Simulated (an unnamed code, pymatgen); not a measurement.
# Powder patterns of TiMn with pymatgen

Wanted: positions, intensities and indices of the lines of TiMn. The structure is made up (other elements in a known structure type) and was relaxed with DFT (PBE) in that symmetry; it need not be stable.

Library: pymatgen 2026.9.24; kinematic powder X-ray diffraction, neutral independent atoms without anomalous dispersion, Lorentz-polarisation factor of an unpolarised beam without monochromator. For the neutron runs: kinematic powder neutron diffraction, constant wavelength, bound coherent scattering lengths of natural elements, Lorentz factor 1/(sin² θ cos θ), nuclear scattering alone.

## Run 1: X-rays of λ = 0.6199 Å

File run.py:

```python
from pymatgen.analysis.diffraction.xrd import XRDCalculator
from pymatgen.core import Lattice, Structure

s = Structure.from_spacegroup(
    "P2_13", Lattice.cubic(4.83956),
    ["Mn", "Ti"],
    [[0.84944, 0.65056, 0.34944],
     [0.15435, 0.34565, 0.65435]], tol=1e-3)
print(s.composition.formula, "|", len(s), "sites | density %.3f g/cm^3" % s.density)
calc = XRDCalculator(wavelength=0.6199, debye_waller_factors={"Mn": 0.9, "Ti": 0.82})
pat = calc.get_pattern(s, two_theta_range=(2, 25))
print("two_theta,d_spacing,intensity,reflections")
for tt, d, i, hkls in zip(pat.x, pat.d_hkls, pat.y, pat.hkls):
    if i < 0.5:
        continue
    print(f"{tt:.3f},{d:.4f},{i:.2f}," + " ".join("(" + " ".join(map(str, h["hkl"])) + ")x%d" % h["multiplicity"] for h in hkls))
```

```console
$ python run.py
```

```text
Ti4 Mn4 | 8 sites | density 6.024 g/cm^3
two_theta,d_spacing,intensity,reflections
10.393,3.4221,1.08,(1 1 0)x12
12.738,2.7941,8.95,(1 1 1)x8
14.718,2.4198,13.34,(2 0 0)x6
16.467,2.1643,100.00,(2 1 0)x24
18.051,1.9757,49.26,(2 1 1)x24
20.873,1.7110,0.99,(2 2 0)x12
22.155,1.6132,8.36,(3 0 0)x6 (2 2 1)x24
24.528,1.4592,8.90,(3 1 1)x24
```

Run time: 0.9 s on 4 threads of Intel(R) Xeon(R) 6975P-C (Granite Rapids) (shared host), peak memory 0.17 GiB.

8 lines are printed; the strongest is 210 at 16.47° (d = 2.164 Å).

## Run 2: neutrons of λ = 1.622 Å

File sample.cif:

```cif
data_sample
_cell_length_a 4.83956
_cell_length_b 4.83956
_cell_length_c 4.83956
_cell_angle_alpha 90.0000
_cell_angle_beta 90.0000
_cell_angle_gamma 90.0000
_space_group_name_H-M_alt 'P2_13'
_space_group_IT_number 198
loop_
_space_group_symop_operation_xyz
  'x,y,z'
  '-x+1/2,-y,z+1/2'
  'x+1/2,-y+1/2,-z'
  '-x,y+1/2,-z+1/2'
  'z,x,y'
  'z+1/2,-x+1/2,-y'
  '-z,x+1/2,-y+1/2'
  '-z+1/2,-x,y+1/2'
  'y,z,x'
  '-y,z+1/2,-x+1/2'
  '-y+1/2,-z,x+1/2'
  'y+1/2,-z+1/2,-x'
loop_
_atom_site_label
_atom_site_type_symbol
_atom_site_fract_x
_atom_site_fract_y
_atom_site_fract_z
_atom_site_occupancy
  Mn1 Mn 0.84944 0.65056 0.34944 1
  Ti1 Ti 0.15435 0.34565 0.65435 1
```

Contents of run.py:

```python
from pymatgen.analysis.diffraction.neutron import NDCalculator
from pymatgen.io.cif import CifParser

s = CifParser("sample.cif", occupancy_tolerance=1.01).parse_structures(primitive=False)[0]
print(s.composition.formula, "|", len(s), "sites | density %.3f g/cm^3" % s.density)
calc = NDCalculator(wavelength=1.622, debye_waller_factors={"Mn": 0.29, "Ti": 0.34})
pat = calc.get_pattern(s, two_theta_range=(5, 90))
print("2theta      d       I   hkl x multiplicity")
for tt, d, i, hkls in zip(pat.x, pat.d_hkls, pat.y, pat.hkls):
    if i >= 1:
        print("%7.3f %7.4f %7.2f  " % (tt, d, i) + " ".join("(" + " ".join(map(str, h["hkl"])) + ")x%d" % h["multiplicity"] for h in hkls))
```

```console
$ python run.py
```

```text
Ti4 Mn4 | 8 sites | density 6.024 g/cm^3
2theta      d       I   hkl x multiplicity
 33.746  2.7941    6.71  (1 1 1)x8
 39.164  2.4198   11.86  (2 0 0)x6
 44.013  2.1643  100.00  (2 1 0)x24
 48.470  1.9757   55.65  (2 1 1)x24
 56.586  1.7110    1.42  (2 2 0)x12
 60.362  1.6132   13.16  (2 2 1)x24 (3 0 0)x6
 67.530  1.4592   16.85  (3 1 1)x24
 74.344  1.3423    4.60  (3 2 0)x24
 77.661  1.2934   76.94  (3 2 1)x48
 84.182  1.2099   18.20  (4 0 0)x6
 87.409  1.1738   16.61  (4 1 0)x24 (3 2 2)x24
```

Time and hardware: 0.92 s on 4 threads of Intel(R) Xeon(R) 6975P-C (Granite Rapids), on a shared host, peak memory 0.17 GiB.

11 lines are printed; the strongest is 210 at 44.01° (d = 2.164 Å).

## Run 3: Cu Kα (mean) X-rays, λ = 1.54184 Å

POSCAR:

```
sample
1.0
    4.8395563100     0.0000000000     0.0000000000
    0.0000000000     4.8395563100     0.0000000000
    0.0000000000     0.0000000000     4.8395563100
Mn Ti
4 4
Direct
0.84944000 0.65056000 0.34944000
0.65056000 0.34944000 0.84944000
0.34944000 0.84944000 0.65056000
0.15056000 0.15056000 0.15056000
0.15435000 0.34565000 0.65435000
0.34565000 0.65435000 0.15435000
0.65435000 0.15435000 0.34565000
0.84565000 0.84565000 0.84565000
```

File run.py:

```python
from pymatgen.analysis.diffraction.xrd import XRDCalculator
from pymatgen.core import Structure

s = Structure.from_file("POSCAR")
print(s.composition.formula, "|", len(s), "sites | density %.3f g/cm^3" % s.density)
calc = XRDCalculator(wavelength="CuKa", debye_waller_factors={"Mn": 0.84, "Ti": 1.07})
pat = calc.get_pattern(s, two_theta_range=(10, 65))
print("2theta      d       I   hkl x multiplicity")
for tt, d, i, hkls in zip(pat.x, pat.d_hkls, pat.y, pat.hkls):
    if i >= 0.1:
        print("%7.3f %7.4f %7.2f  " % (tt, d, i) + " ".join("(" + " ".join(map(str, h["hkl"])) + ")x%d" % h["multiplicity"] for h in hkls))
```

```console
$ python run.py
```

```text
Ti4 Mn4 | 8 sites | density 6.024 g/cm^3
2theta      d       I   hkl x multiplicity
 26.038  3.4221    1.27  (1 1 0)x12
 32.032  2.7941    9.57  (1 1 1)x8
 37.155  2.4198   13.73  (2 0 0)x6
 41.733  2.1643  100.00  (2 1 0)x24
 45.933  1.9757   47.82  (2 1 1)x24
 53.559  1.7110    0.91  (2 2 0)x12
 57.095  1.6132    7.52  (3 0 0)x6 (2 2 1)x24
 60.495  1.5304    0.26  (3 1 0)x24
 63.785  1.4592    7.73  (3 1 1)x24
```

Run time: 1.2 s on 4 threads of Intel(R) Xeon(R) 6975P-C (Granite Rapids) (shared host), peak memory 0.19 GiB.

9 lines are printed; the strongest is 210 at 41.73° (d = 2.164 Å).

**Reading.** The cell of run 1 is cubic, P2_13. In the true structure no condition holds for general hkl: the lattice is primitive. Further conditions: h00: h=2n (conditions on zones mark glide planes, those on rows screw axes). Absences alone leave P2_13 and P4_232; intensities must choose among them.

[Logs are printed without paths, hosts, clocks, repeated set-up lines and the standing remarks that a program may print on its own settings, such as how far it seeks lower states.]

[A formula made up here can match a known compound.]
